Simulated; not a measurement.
# Electron–phonon scattering in IrAu in the L10 ordering, part 2 of 3

Aim: how strongly do electrons couple to phonons in IrAu in the L10 ordering, and what resistivity does that give? The first relaxation steps of the session are not shown, so no cell shown is the starting entry, unless a step says so.

DFT PBE, scalar-relativistic, plane waves, PAW; PAW set soft_1.

So far. Step 2 (Tight relaxation): The largest force is now zero by symmetry and the largest stress component 0.0020 GPa, small enough for phonons. Step 3 (Resistivity: q 2×2×2, k 8×8×6, scattering 12×12×8): The run stops because a mode is imaginary on the scattering mesh, where no scattering rate is defined; denser k meshes, other smearings and, between solved wavevectors, finer q meshes show whether the instability is real. The relaxed cell has a = 2.852, c = 3.949 Å (conventional setting).

The structure was built from a prototype and need not be the compound's stable phase.

**4. Resistivity: Fermi–Dirac smearing of 0.25 eV**

A wider smearing, here an electronic temperature near 2,900 K, can hold a lattice whose soft mode comes from sharp features of the Fermi surface; what follows then describes hot electrons.

File input.yaml:

```yaml
crystal:
  lattice:
    - [2.8519133106, 0.0, 0.0]
    - [0.0, 2.8519133106, 0.0]
    - [0.0, 0.0, 3.9486547909]
  atoms:
    - { symbol: Au, position: [0.0, 0.0, 0.0] }
    - { symbol: Ir, position: [0.5, 0.5, 0.5] }
kpoints:
  mp_grid: { grid: [8, 8, 6] }
hamiltonian:
  xc: pbe
  pseudopotentials: { kind: paw, paw: { folder: soft_1 } }
scf:
  occupations: { method: fermi_dirac, width: 0.25 }
output:
  eigenvalues: true
phonons:
  method: dfpt
  qmesh: [2, 2, 2]
  temperatures: { t_max: 1000, t_step: 50 }
  qpath:
    path:
      - [[0.0, 0.0, 0.0], [0.0, 0.5, 0.0], [0.5, 0.5, 0.0], [0.0, 0.0, 0.0], [0.0, 0.0, 0.5], [0.0, 0.5, 0.5], [0.5, 0.5, 0.5], [0.0, 0.0, 0.5]]
      - [[0.0, 0.5, 0.0], [0.0, 0.5, 0.5]]
      - [[0.5, 0.5, 0.0], [0.5, 0.5, 0.5]]
    npoints: 10
  electrical_resistivity:
    mesh: [12, 12, 8]
    temperatures: [20.0, 50.0, 77.0, 100.0, 150.0, 200.0, 300.0, 400.0, 600.0, 800.0]
```

Run with:

```console
> dft run input.yaml --threads 4 --pin off --max-ram 12288MiB --backend cpu --events-out ev --progress --plain --runs-dir out
```

Numbers of over 12 decimals in the logs are rounded to 6 here.

The program printed:

```text
band count auto-derived: 23 (N_el = 36.0; filled up to band 18; 22 by the electrons, moments and atoms)
[...]
Crystal: 2 atoms, lattice volume = 32.116 Å³
Basis set: ecut = 420 eV, 633 PW (Γ), exchange–correlation on 40×40×54 points (8 copies of the dense FFT grid, shifted against one another)
Bands: 23, of which v1, the nominal top of the filled ones, is band 18 counted from 1 (17 counted from 0)
Symmetry: 16 space group operations
k-points: 60 of 384
[...]
SCF iter   1: F=—  HF=-25092.484265 eV  |F-HF|=—  |Δ(HF+E_count)|=         —  Δρ=2.44e-1  dr2=3.95e1  ethr=3.10e-3  ⟨swp⟩=4.2  Hψ=5068  notcnv=0
[...]
SCF iter  12: F=-25087.270860 eV  HF=-25087.270860 eV  |F-HF|=7.28e-12  |Δ(HF+E_count)|=    0.00e0  Δρ=5.97e-8  dr2=9.05e-13  ethr=1.00e-12  ⟨swp⟩=5.2  Hψ=5575  notcnv=0
the search or the solves at the SCF's close seem to have found levels that the self-consistency loop had missed (the run counts 2). By its estimate they hold under 1e-12 electrons; where the run keeps them, the occupations were computed again with them
SCF 1 converged in 12 iterations: F = -25087.270860 eV  dr2 = 9.05e-13
[...]
iter 1 solved again at ethr=3.58e-9 eV; its pass at ethr=3.10e-3 eV (dr2=1.29e-6 eV) is discarded
[...]
SCF iter   6: F=-25087.270860 eV  HF=-25087.270860 eV  |F-HF|=0.00e0  |Δ(HF+E_count)|=    0.00e0  Δρ=6.53e-9  dr2=9.93e-15  ethr=1.00e-12  ⟨swp⟩=1.1  Hψ=3053  notcnv=0
SCF 2 converged in 6 iterations: F = -25087.270860 eV  dr2 = 9.93e-15
phonons: the bands overlap, so this run is a metal and interpolates without the dipole-dipole term. If the crystal is really an insulator or semiconductor, its LO-TO splitting is missing
NSCF: frozen V_eff on 60 k-points
WARN: eigensolver did not converge (k=3): 1 band(s) unlocked after 20 sweeps at ethr=1.33e-12 eV (storage-precision floor; scheduled 1.00e-12 eV) (lowest unlocked band 22, counted from 0; max residual 2.69e-6 eV among the unlocked bands, 2.69e-6 eV over every band; other slots of this pass that fall short are told together in one closing line; warning suppressed until the next SCF loop or pass starts)
WARN: eigensolver did not converge in 9 slots of this pass, the one above among them; of largest residual over every band (k=19): 1 band(s) unlocked (lowest unlocked band 22, counted from 0; max residual 4.73e-4 eV among the unlocked bands, 4.73e-4 eV over every band); of lowest unlocked band (k=3): band 22
[...]
DFPT response loops at q = (0, 0, 0) (fractional): preconditioner auto → Kerker (q_TF=auto, 2.781 Å⁻¹) (partly filled bands, converged f_vac=0.000); β = 1.00, the filter's whole step (`scf.mixing.beta` (0.50) is not read by the response loops under this deck's `scf.mixing.preconditioner`; to damp them name `kerker` or `kerker_dos`, under which they read `scf.mixing.beta`, and type it under 1.00, their step now; both keys bind the ground state too); Broyden in place of MSR1
[...]
SCF iter   1: F=—  HF=-25092.484265 eV  |F-HF|=—  |Δ(HF+E_count)|=         —  Δρ=2.44e-1  dr2=3.95e1  ethr=3.10e-3  ⟨swp⟩=4.2  Hψ=5068  notcnv=0
[...]
SCF iter  12: F=-25087.270860 eV  HF=-25087.270860 eV  |F-HF|=7.28e-12  |Δ(HF+E_count)|=    0.00e0  Δρ=5.91e-8  dr2=8.94e-13  ethr=1.00e-12  ⟨swp⟩=2.0  Hψ=2715  notcnv=0
SCF 3 converged in 12 iterations: F = -25087.270860 eV  dr2 = 8.94e-13
[...]
SCF converged after 12 iterations
Free energy (F): -25087.270860 eV
[...]
Internal energy: -25086.768889 eV  (E = F + TS)
E sigma→0 (E₀):  -25087.019874 eV
Entropy (-TS):   -0.501971 eV (-250.985 meV/atom)
Fermi energy:    21.905758 eV
[...]
--- Band table (eV; the first three rows and the last of 60) ---
  k-point 0: bands = [... 14 lower, 18.8807, 20.1439, 22.3070, 22.3070, 22.3206, 23.6345, 30.1082, 32.3927, ... 1 higher]
  k-point 1: bands = [... 14 lower, 18.9170, 19.8235, 21.9143, 21.9143, 22.1238, 22.2599, 32.2811, 33.2268, ... 1 higher]
  k-point 2: bands = [... 14 lower, 18.6849, 18.9936, 20.3827, 21.1396, 21.1396, 22.1351, 35.3299, 35.3299, ... 1 higher]
  k-point 59: bands = [... 14 lower, 18.3512, 20.1157, 20.9492, 23.4574, 26.7745, 29.1565, 29.4310, 29.4310, ... 1 higher]
[...]
ASR residual: 1.417e-3 → 0.000e0 eV/Å²; symmetrization residual: 1.898e-7 eV/Å²
  ASR residual per site (eV/Å²): 2.21e-4 1.42e-3
  Γ frequencies (cm⁻¹): 0.00 0.00 0.00 118.04 118.04 178.87
--- Phonons (arbitrary-q DFPT): 6 irreducible q on the 2×2×2 mesh ---
[...]
interpolated dispersion: 93 rows × 6 modes
[...]
zero-point energy: 0.038813 eV/cell   skipped modes (ω ≤ 0): 3   left out of the sums: 6.46e-5 of the cell's modes: C_V's classical limit lies that fraction below 3 k_B per atom; for a crystal, a wire or a layer, F and S can be off by more, and a phonons.interpolated_qmesh denser along its periods is the remedy for the sampling
--- Electrical resistivity: potentials and phonons of a 2×2×2 supercell ---
  scattering by harmonic phonons alone, with no dipole-dipole term; scattering by other electrons, impurities, surfaces and spin disorder is left out, and so is spin–orbit coupling
  the resistivity is that of a variational response, whose dependence on the energy is improved iteratively
  at the Fermi level of each mesh (of a tensor a third of its trace):
           mesh   spin    states/(eV spin)  plasma energy (eV)         λ      λ_tr    ħω_log (meV)
        12×12×8                     1.5600              6.7627    0.8102    0.8885           7.109
          6×6×4                     1.3734              6.1708    0.8697    1.1908           5.898
  resistivity on the deck's mesh, µΩ·cm:
     T (K)       trace/3  mesh converged            xx            yy            zz    lowest order   relaxation time
     20.00     3.0085e-1              no     3.1252e-1     3.1252e-1     2.7751e-1       4.3003e-1         3.3677e-1
     50.00      2.3729e0              no      2.4832e0      2.4832e0      2.1523e0        2.7633e0          2.4464e0
     77.00      4.5632e0              no      4.7692e0      4.7692e0      4.1512e0        5.1165e0          4.6677e0
    100.00      6.3791e0              no      6.6618e0      6.6618e0      5.8139e0        7.0816e0          6.5131e0
    150.00      1.0197e1              no      1.0639e1      1.0639e1      9.3135e0        1.1251e1          1.0397e1
    200.00      1.3935e1              no      1.4532e1      1.4532e1      1.2741e1        1.5356e1          1.4200e1
    300.00      2.1340e1              no      2.2244e1      2.2244e1      1.9532e1        2.3523e1          2.1727e1
    400.00      2.8717e1              no      2.9927e1      2.9927e1      2.6296e1        3.1708e1          2.9216e1
    600.00      4.3419e1              no      4.5237e1      4.5237e1      3.9781e1        4.8194e1          4.4100e1
    800.00      5.7906e1              no      6.0315e1      6.0315e1      5.3087e1        6.4739e1          5.8704e1
  mean free path at 20 K (of a tensor a third of its trace): 255 nm by what each carries, 176 by the Fermi surface alone
  Hall coefficient in a weak field at 20 K (a third of the trace): 1.438e-10 m³/C (how far it moves between the two finest meshes is not known); by each state's relaxation time: 1.479e-10 m³/C; by a constant relaxation time: 7.910e-11 m³/C
[...]
the resistivity times a path that all electrons share, by the Fermi surface of the deck's mesh alone (a third of the trace): 5.258e-16 Ω·m²
  not converged in the mesh (λ; λ_tr; the resistivity at 20 K by 51.66 %; the resistivity at 50 K by 46.06 %; the resistivity at 77 K by 44.60 %; the resistivity at 100 K by 44.00 %; the resistivity at 150 K by 43.16 %; the resistivity at 200 K by 42.51 %; the resistivity at 300 K by 41.58 %; the resistivity at 400 K by 41.09 %; the resistivity at 600 K by 41.14 %; the resistivity at 800 K by 42.15 %): between neighb [...]
  vibrations of 8 cells: unjudged by the run; compare a larger repeat
  the changes of the potential over all sites missed a rigid shift's by 0.00 % (the site terms' by 0.02 %)
  between the force constants' wavevectors the phonons are obtained by Fourier interpolation alone: along a vector of fewer than three repeats the shortest translation of the supercell is 5.704 Å, and under 7.500 Å the phonon self-energy is left out by default: enlarge phonons.supercell (under dfpt, phonons.qmesh)
```

Wall time 97 s (4 threads of Intel Xeon Platinum 8375C at 2.90GHz (Ice Lake), shared host); peak memory 0.82 GiB.

Numbers from this step:

```yaml
zero_point_energy: 0.03881 eV/cell
share_of_imaginary_modes_in_the_plain_interpolation_between_solved_wavevectors: 0
highest_frequency_solved_or_plainly_interpolated: 182.3 cm⁻¹
debye_temperature_second_moment: 208 K
resistivity_at_300_k: 21.34 μΩ cm, mean of the axes
coupling_constant_lambda: 0.8102
density_of_states_at_the_fermi_level: 1.56 states/eV a spin and cell
log_mean_phonon_energy_omega_log: 7.109 meV
transport_coupling_constant_lambda_tr: 0.9586, 0.9586, 0.7484 (xx, yy, zz)
drude_plasma_energy: 6.8, 6.8, 6.687 eV (xx, yy, zz)
resistivity_times_mean_free_path: 5.143, 5.143, 5.488 × 10⁻¹⁶ Ω m² (xx, yy, zz)
second_moment_phonon_energy_omega: 9.541 meV, from the broadened α²F curve
coupling_lambda_by_branch: 0.389, 0.177, 0.124, 0.0655, 0.0314, 0.0239 (branches by rank of frequency)
```

Solved on the 2×2×2 mesh alone; all other wavevectors are interpolated. The phonon branches at the labelled points (cm⁻¹):

| point | branch 1 | branch 2 | branch 3 | branch 4 | branch 5 | branch 6 |
| --- | --- | --- | --- | --- | --- | --- |
| Γ | 0 | 0 | 0 | 118 | 118 | 179 |
| halfway | 38 | 51 | 85 | 106 | 138 | 159 |
| X | 74 | 79 | 104 | 113 | 114 | 160 |
| halfway | 71 | 76 | 112 | 113 | 141 | 164 |
| M | 66 | 66 | 112 | 118 | 168 | 168 |
| halfway | 55 | 73 | 92 | 126 | 145 | 146 |
| Γ | 0 | 0 | 0 | 118 | 118 | 179 |
| halfway | 39 | 39 | 71 | 107 | 107 | 167 |
| Z | 72 | 72 | 82 | 82 | 123 | 136 |
| halfway | 49 | 78 | 80 | 84 | 154 | 155 |
| R | 6 | 77 | 84 | 84 | 169 | 182 |
| halfway | 47 | 88 | 88 | 117 | 150 | 167 |
| A | 92 | 92 | 98 | 111 | 146 | 146 |
| halfway | 36 | 76 | 92 | 122 | 150 | 151 |
| Z | 72 | 72 | 82 | 82 | 123 | 136 |
| jump to X | 74 | 79 | 104 | 113 | 114 | 160 |
| halfway | 59 | 78 | 79 | 93 | 154 | 173 |
| R | 6 | 77 | 84 | 84 | 169 | 182 |
| jump to M | 66 | 66 | 112 | 118 | 168 | 168 |
| halfway | 78 | 78 | 109 | 111 | 159 | 159 |
| A | 92 | 92 | 98 | 111 | 146 | 146 |

The phonon branches as a text plot (rows in cm⁻¹):

```
    179 |**                  **        ****               ***
    171 |           **      *  *        ** *                *
    163 |  *   ****** **   *    *     **  * *           ** * **
    156 |     *    *    * *      *    *    * *    *       *    *
    148 |   **          **           *        ********          *
    141 |    *    *       *       ***       *    *   *** *
    133 |  *     *         *                 *    *   *
    125 | *             **  *      *        *      *   **
    118 |**   ***  *****  * ***   *           * *            *
    110 |  *  **********   *   **              *    *        ****
    103 |   ** **                          *         *  **     **
     95 |   ***         **       *           *******  *
     87 |                 *       *  **********  *  ** *  ***  **
     80 |     *****     *          *******      * *   *******
     72 |  * * ******  * * *    * ***              *******   **
     65 |   * *    ******           *        *
     57 |    *           **      *   *      *         *
     49 |   *             * *                    *   *    *
     42 | **               *   **     *           * *
     34 |  *                               *       *
     27 |                   ** *                           *
     19 |**                            *  *
     11 |**                  **         **
      4 |                                                   *
         Γ     X     M        Γ   Z     R      A       Z|X R|M  A
```

The Eliashberg function α²F has structure finer than the step of the table below, so its rows give means over 0.5 meV, whole bins alone (the curve runs from 0.088 to 22.5 meV). Peaks (meV: height): α²F 4.68: 0.305, 8.39: 0.395, 9.27: 0.516, 11.39: 0.434, 20.05: 0.136; α²F tr 4.68: 0.330, 8.39: 0.457, 9.27: 0.639, 11.39: 0.519, 20.05: 0.160.

The Eliashberg function α²F by phonon energy; means over each step:

| phonon energy (meV) | α²F | α²F tr |
| --- | --- | --- |
| 0.5 | 1.3e-5 | 1.3e-5 |
| 1.0 | 0.00171 | 0.00111 |
| 1.5 | 0.0116 | 0.00760 |
| 2.0 | 0.0288 | 0.0193 |
| 2.5 | 0.0423 | 0.0310 |
| 3.0 | 0.0543 | 0.0447 |
| 3.5 | 0.0771 | 0.0712 |
| 4.0 | 0.121 | 0.122 |
| 4.5 | 0.238 | 0.252 |
| 5.0 | 0.260 | 0.280 |
| 5.5 | 0.201 | 0.216 |
| 6.0 | 0.182 | 0.197 |
| 6.5 | 0.181 | 0.200 |
| 7.0 | 0.191 | 0.217 |
| 7.5 | 0.214 | 0.249 |
| 8.0 | 0.270 | 0.319 |
| 8.5 | 0.362 | 0.421 |
| 9.0 | 0.365 | 0.438 |
| 9.5 | 0.439 | 0.527 |
| 10.0 | 0.295 | 0.352 |
| 10.5 | 0.330 | 0.386 |
| 11.0 | 0.357 | 0.422 |
| 11.5 | 0.405 | 0.479 |
| 12.0 | 0.278 | 0.311 |
| 12.5 | 0.185 | 0.198 |
| 13.0 | 0.183 | 0.192 |
| 13.5 | 0.190 | 0.198 |
| 14.0 | 0.134 | 0.138 |
| 14.5 | 0.127 | 0.133 |
| 15.0 | 0.112 | 0.122 |
| 15.5 | 0.0994 | 0.112 |
| 16.0 | 0.0884 | 0.101 |
| 16.5 | 0.0796 | 0.0918 |
| 17.0 | 0.0824 | 0.0968 |
| 17.5 | 0.0855 | 0.104 |
| 18.0 | 0.0775 | 0.100 |
| 18.5 | 0.0699 | 0.0900 |
| 19.0 | 0.112 | 0.134 |
| 19.5 | 0.127 | 0.153 |
| 20.0 | 0.132 | 0.156 |
| 20.5 | 0.0885 | 0.104 |
| 21.0 | 0.0364 | 0.0445 |
| 21.5 | 0.0186 | 0.0227 |
| 22.0 | 0.00796 | 0.00969 |

Resistivity, by row:

| T (K) | ρ_xx (μΩ cm) | ρ_yy | ρ_zz | ρ by Ziman's lowest order, mean | ρ by relaxation times, mean | within 2 % of the coarser mesh |
| --- | --- | --- | --- | --- | --- | --- |
| 20 | 0.3125 | 0.3125 | 0.2775 | 0.43 | 0.3368 | no |
| 50 | 2.483 | 2.483 | 2.152 | 2.763 | 2.446 | no |
| 77 | 4.769 | 4.769 | 4.151 | 5.117 | 4.668 | no |
| 100 | 6.662 | 6.662 | 5.814 | 7.082 | 6.513 | no |
| 150 | 10.64 | 10.64 | 9.313 | 11.25 | 10.4 | no |
| 200 | 14.53 | 14.53 | 12.74 | 15.36 | 14.2 | no |
| 300 | 22.24 | 22.24 | 19.53 | 23.52 | 21.73 | no |
| 400 | 29.93 | 29.93 | 26.3 | 31.71 | 29.22 | no |
| 600 | 45.24 | 45.24 | 39.78 | 48.19 | 44.1 | no |
| 800 | 60.31 | 60.31 | 53.09 | 64.74 | 58.7 | no |

(Part 2 of 3 ends here.)

[Logs are printed without paths, hosts, clocks, repeated set-up lines and the standing remarks that a program may print on its own settings, such as how far it seeks lower states.]

[Hosts, paths, dates, database ids (printed as entryN), source tags and the programs' standing remarks are cut or masked in the printed files.]
